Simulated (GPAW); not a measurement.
# Core-hole calculation of the Sn K edge in SnO2 (Pnnm)

Aim: the dependence of the Sn K near-edge features of SnO2 (Pnnm) on volume.

Calculated with GPAW 26.7.0; X-ray absorption from dipole matrix elements to empty bands, plane-wave PAW LDA.

## 1. The starting structure

The structure is orthorhombic, space group Pnnm (No. 58). The conventional cell has a = 4.788 Å, b = 4.867 Å, c = 3.241 Å, α = 90.00°, β = 90.00°, γ = 90.00°. Nearest to Sn lie 6 O at 2.09 to 2.10 Å. O has 3 Sn at 2.09 to 2.10 Å nearest. Farther neighbours and most contacts between anions are not listed.

As a file:

```xyz
6
Lattice="4.7880 0.0000 0.0000 0.0000 4.8666 0.0000 0.0000 0.0000 3.2409" Properties=species:S:1:pos:R:3 pbc="T T T"
Sn    0.0000    0.0000    0.0000
Sn    2.3940    2.4333    1.6204
O     3.3906    3.3042    0.0000
O     0.9966    3.9957    1.6204
O     3.7914    0.8709    1.6204
O     1.3974    1.5624    0.0000
```

## 2. The field without a hole

The ground state comes first: it tells whether the system has a gap, which decides how the excited electron is treated.

The input, scf.py:

```python
import numpy as np
from ase import Atoms
from ase.parallel import parprint, paropen
from gpaw import GPAW, PW, FermiDirac, Mixer, MixerDif, setup_paths
from gpaw.test import gen
setup_paths.insert(0, '.')
gen('Sn', name='nch1s', xcname='LDA', corehole=(1, 0, 0), write_xml=True)
from gpaw.mpi import world
world.barrier()

atoms = Atoms('Sn2O4',
    cell=[[4.788004, 0, 0],
     [0, 4.866582, 0],
     [0, 0, 3.240898]],
    scaled_positions=[[0, 0, 0],
     [0.5, 0.5, 0.5],
     [0.708145, 0.678958, 0],
     [0.208145, 0.821042, 0.5],
     [0.791855, 0.178958, 0.5],
     [0.291855, 0.321042, 0]],
    pbc=True)
atoms.calc = calc = GPAW(legacy_gpaw=True, mode=PW(500, force_complex_dtype=True), xc='LDA', setups={0: 'nch1s'},
    kpts={'size': (5, 5, 8), 'gamma': True}, occupations=FermiDirac(0.05),
    charge=0, mixer=Mixer(0.1, 5, 50), maxiter=150,
    convergence={'density': 0.0001, 'eigenstates': 1e-6}, txt='scf.txt')
energy = atoms.get_potential_energy() + calc.get_reference_energy()
ef = calc.get_fermi_level()
out = dict(energy=energy, fermi=ef, forces=atoms.get_forces().tolist())
parprint(f'all-electron energy {energy:.4f} eV, Fermi level {ef:.4f} eV')
ev = np.array([[calc.get_eigenvalues(k, s) for k in range(len(calc.get_ibz_k_points()))] for s in range(calc.get_number_of_spins())])
out['homo'], out['lumo'], out['counts'] = ev[ev < ef].max(), ev[ev > ef].min(), sorted(set((ev < ef).sum((0, 2)).tolist()))
out['filled'] = (ev[:, 0] < ef).sum(1).tolist()
import json
with paropen('out.json', 'w') as f:
    json.dump(out, f)
```

Command:

```bash
$ OMP_NUM_THREADS=1 mpirun -n 4 gpaw python scf.py
```

Numbers of over 12 decimals in the logs are rounded to 6 here.

The program printed:

```text
Input parameters:
  convergence: {density: 0.0001,
                eigenstates: 1e-06}
  kpts: {gamma: True,
         size: (5, 5, 8)}
  maxiter: 150
  mixer: {backend: pulay,
          beta: 0.1,
          method: separate,
          nmaxold: 5,
          weight: 50}
  mode: {ecut: 500.0,
         force_complex_dtype: True,
         name: pw}
  occupations: {fixmagmom: False,
                name: fermi-dirac,
                width: 0.05}
  setups: {0: nch1s}

Initialize ...

[... PAW data sets ...]

Reference energy: -343842.805895  # eV

Spin-paired calculation

[... convergence settings ...]
Symmetries present (total): 4
  [... symmetry matrices ...]

200 k-points: 5 x 5 x 8 Monkhorst-Pack grid + [0.000000,0.000000,1/16]
65 k-points in the irreducible part of the Brillouin zone
       k-points in crystal coordinates                weights
   0:     0.00000000    0.00000000    0.00000000          1/200
   1:     0.00000000    0.00000000    0.12500000          2/200
   2:     0.00000000    0.00000000    0.25000000          2/200
   3:     0.00000000    0.00000000    0.37500000          2/200
   4:     0.00000000    0.00000000    0.50000000          1/200
   5:     0.00000000    0.20000000    0.00000000          2/200
   6:     0.00000000    0.20000000    0.12500000          4/200
   7:     0.00000000    0.20000000    0.25000000          4/200
   8:     0.00000000    0.20000000    0.37500000          4/200
   9:     0.00000000    0.20000000    0.50000000          2/200
          ...
  64:     0.40000000    0.40000000    0.50000000          2/200

Wave functions: Plane wave expansion
  Cutoff energy: 500.000 eV
  Number of coefficients (min, max): 1899, 1934
  Pulay-stress correction: 0.000000 eV/Ang^3 (de/decut=0.000000)
  Using FFTW library
  Wavefunction extrapolation:
    Improved wavefunction reuse through dual PAW basis

Occupation numbers: Fermi-Dirac:
  width: 0.0500  # eV

Eigensolver
   Davidson(niter=2)

Densities:
  Coarse grid: 25*27*18 grid
  Fine grid: 50*54*36 grid
  Total Charge: 0.000000

Density mixing:
  Method: separate
  Backend: pulay
  Linear mixing parameter: 0.1
  old densities: 5
  Width of damping distribution: 1.1
  Damping of long wavelength oscillations: 50

[... Hamiltonian set-up ...]
Number of atoms: 6
Number of atomic orbitals: 34
Number of bands in calculation: 34
Number of valence electrons: 52
Bands to converge: occupied

... initialized

Initializing position-dependent things.

Density initialized from atomic densities
Creating initial wave functions:
  34 bands from LCAO basis set

Positions:
   0 Sn     0.000000    0.000000    0.000000    ( 0.0000,  0.0000,  0.0000)
   1 Sn     2.394002    2.433291    1.620449    ( 0.0000,  0.0000,  0.0000)
   2 O      3.390601    3.304205    0.000000    ( 0.0000,  0.0000,  0.0000)
   3 O      0.996599    3.995668    1.620449    ( 0.0000,  0.0000,  0.0000)
   4 O      3.791405    0.870914    1.620449    ( 0.0000,  0.0000,  0.0000)
   5 O      1.397403    1.562377    0.000000    ( 0.0000,  0.0000,  0.0000)

Unit cell:
           periodic     x           y           z      points  spacing
  1. axis:    yes    4.788004    0.000000    0.000000    25     0.1915
  2. axis:    yes    0.000000    4.866582    0.000000    27     0.1802
  3. axis:    yes    0.000000    0.000000    3.240898    18     0.1800

  Lengths:   4.788004   4.866582   3.240898
  Angles:   90.000000  90.000000  90.000000

Effective grid spacing dv^(1/3) = 0.1839

iter:   1   -47.199080
iter:   2   -44.615133   -0.67  -0.91
iter:   3   -42.114635   -0.52  -1.02
iter:   4   -42.151870   -1.46  -1.40
iter:   5   -41.983953   -2.28  -1.74
iter:   6   -41.985615   -3.65  -2.68
iter:   7   -41.984519c  -4.36  -2.62
iter:   8   -41.983573c  -4.14  -2.85
iter:   9   -41.983560c  -5.73  -3.69
iter:  10   -41.983563c  -5.98  -3.72
iter:  11   -41.983551c  -5.93  -3.86
iter:  12   -41.983549c  -7.25c -4.11c

Converged after 12 iterations.

Dipole moment: (-0.000000, -0.000000, -0.000000) |e|*Ang

Energy contributions relative to reference atoms: (reference = -343842.805895)

Kinetic:        +36.313879
Potential:      -31.007220
External:        +0.000000
XC:             -46.740195
Entropy (-ST):   -0.000016
Local:           -0.550005
SIC:             +0.000000
--------------------------
Free energy:    -41.983557
Extrapolated:   -41.983549

Showing only first 2 kpts
 Kpt  Band  Eigenvalues  Occupancy
  0    24      4.35972    2.00000
  0    25      4.98777    1.99878
  0    26      5.67069    0.00382
  0    27     10.52690    0.00000

  1    24      4.39842    2.00000
  1    25      4.93080    1.99961
  1    26      6.64928    0.00000
  1    27     10.81625    0.00000

Fermi level: 5.35781

Gap: 0.683 eV
Transition (v -> c):
  (s=0, k=0, n=25, [0.00, 0.00, 0.00]) -> (s=0, k=0, n=26, [0.00, 0.00, 0.00])
No difference between direct/indirect transitions

Forces in eV/Ang:
  0 Sn    0.00000    0.00000    0.00000
  1 Sn    0.00000    0.00000    0.00000
  2 O    -0.20348   -0.04964    0.00000
  3 O    -0.23342    0.04529    0.00000
  4 O     0.23342   -0.04529    0.00000
  5 O     0.20348    0.04964    0.00000
Scalar-relativistic atomic LDA calculation for Sn (Tin, Z=50)
Core hole in 1s state (1s occupation: 2.0)
750 radial gridpoints.
|------------------------------------------------|
|------------------------------------------------|
[... the atom generator's iteration count ...]

Energy contributions:
-------------------------
Kinetic:    +6433.602378
XC:          -159.347132
Potential: -12443.201828
-------------------------
Total:      -6168.946582

state      eigenvalue         ekin         rmax
-----------------------------------------------
1s^2.0 : -1063.730537  1353.317949        0.019
2s^2.0 :  -160.675785   281.234255        0.106
2p^6.0 :  -144.457695   266.941499        0.085
3s^2.0 :   -30.987638    80.007389        0.308
3p^6.0 :   -25.667637    74.293258        0.301
3d^10.0:   -17.408854    67.551481        0.251
4s^2.0 :    -4.906972    21.601013        0.745
4p^6.0 :    -3.291998    18.274761        0.788
4d^10.0:    -0.952163    12.016196        0.887
5s^2.0 :    -0.396843     2.800661        2.004
5p^2.0 :    -0.142200     1.472983        2.539
-----------------------------------------------
(units: Bohr and Hartree)

Generating PAW setup
Kinetic energy of the core from tauc = 6485.771847
Cutoffs:
rc(s)=2.270
rc(p)=2.400
rc(d)=2.240
rc(vbar)=2.250
rc(comp)=2.260
rc(nct)=2.400

Kinetic energy of the core states: 6304.893134
Charge: 0.0
Core electrons: 36.0
Valence electrons: 14.0
Pseudo-core charge: 0.328396
Shape function alpha=1.958
Pseudo-electron charge 6.835440
state    eigenvalue         norm
--------------------------------
5s(2) :    -0.396843     1.152734
*s    :     0.603157
5p(2) :    -0.142200     1.024228
*p    :     0.857800
4d(10):    -0.952163     0.215312
*d    :     0.047837
--------------------------------

Diagonalizing with gridspacing h=0.050

state   all-electron     PAW
-------------------------------
5s:      -0.396843    -0.397377
5p:      -0.142200    -0.142842
4d:      -0.952163    -0.953074
*f:                    0.066259
-------------------------------
all-electron energy -343884.7894 eV, Fermi level 5.3578 eV
```

Run time: 17 s. Hardware: 4 MPI ranks of Intel Xeon Platinum 8488C (Sapphire Rapids), shared host; peak memory 0.22 GiB.

The mesh shows a gap of 0.68 eV, so the hole is first treated in a charged cell, without the excited electron.

## 3. Reference energy of the supercell

The photon energy needs a difference of total energies, so the cell and mesh of the coming hole run are first run without a hole.

scf.py: that of step 2 with these lines changed.

```diff
@@ -10,15 +10,21 @@
 
-atoms = Atoms('Sn2O4',
-    cell=[[4.788004, 0, 0],
-     [0, 4.866582, 0],
-     [0, 0, 3.240898]],
+atoms = Atoms('Sn4O8',
+    cell=[[-4.788004, 0, -3.240898],
+     [4.788004, 0, -3.240898],
+     [0, -4.866582, -3.240898]],
     scaled_positions=[[0, 0, 0],
-     [0.5, 0.5, 0.5],
-     [0.708145, 0.678958, 0],
-     [0.208145, 0.821042, 0.5],
-     [0.791855, 0.178958, 0.5],
-     [0.291855, 0.321042, 0]],
+     [0.5, 0.5, 0],
+     [0.75, 0.25, 0.5],
+     [0.25, 0.75, 0.5],
+     [0.9854065, 0.6935515, 0.321042],
+     [0.4854065, 0.1935515, 0.321042],
+     [0.0564485, 0.2645935, 0.178958],
+     [0.5564485, 0.7645935, 0.178958],
+     [0.4435515, 0.2354065, 0.821042],
+     [0.9435515, 0.7354065, 0.821042],
+     [0.0145935, 0.3064485, 0.678958],
+     [0.5145935, 0.8064485, 0.678958]],
     pbc=True)
 atoms.calc = calc = GPAW(legacy_gpaw=True, mode=PW(500, force_complex_dtype=True), xc='LDA', setups={0: 'nch1s'},
-    kpts={'size': (5, 5, 8), 'gamma': True}, occupations=FermiDirac(0.05),
+    kpts={'size': (4, 4, 4), 'gamma': True}, occupations=FermiDirac(0.02),
     charge=0, mixer=Mixer(0.1, 5, 50), maxiter=150,
```

The program printed:

```text
Input parameters:
  convergence: {density: 0.0001,
                eigenstates: 1e-06}
  kpts: {gamma: True,
         size: (4, 4, 4)}
  maxiter: 150
  mixer: {backend: pulay,
          beta: 0.1,
          method: separate,
          nmaxold: 5,
          weight: 50}
  mode: {ecut: 500.0,
         force_complex_dtype: True,
         name: pw}
  occupations: {fixmagmom: False,
                name: fermi-dirac,
[...]
warnings.warn('Using symmetrized grid: ({},{},{}).\n'.format(*N_c))
<dir> UserWarning: Using symmetrized grid: (32,32,32).

  warnings.warn('Using symmetrized grid: ({},{},{}).\n'.format(*N_c))
<dir> UserWarning: Initial realspace grid (30,30,32) inconsistent with symmetries.
  warnings.warn(
<dir> UserWarning: Using symmetrized grid: (32,32,32).

  warnings.warn('Using symmetrized grid: ({},{},{}).\n'.format(*N_c))
all-electron energy -687769.5797 eV, Fermi level 5.3290 eV
[key lines of the parts left out:]
Converged after 12 iterations.
Dipole moment: (-0.000000, 0.000000, -0.000000) |e|*Ang
Free energy:    -83.967861
Fermi level: 5.32900
```

It took 25 s on 4 MPI ranks; peak memory 0.29 GiB.

Reference energy: -687769.580 eV with the cores included.

(Continued in part 2 of 4.)

[Banner, clock and machine lines of the logs are left out without a mark of their own.]

[Logs are printed without paths, hosts, clocks, repeated set-up lines and the standing remarks that a program may print on its own settings, such as how far it seeks lower states.]

[Hosts, paths, dates, database ids (printed as entryN), source tags and the programs' standing remarks are cut or masked in the printed files.]

[Lists of maxima count a maximum above −3 eV only where it reaches 4 % of the highest in the window and stands out from its surroundings by 2 % of it (1.5 % where it reaches 55 %); shoulders and weaker maxima are passed over, and of the rest the first, up to two pre-edge ones and the few strongest are named.]
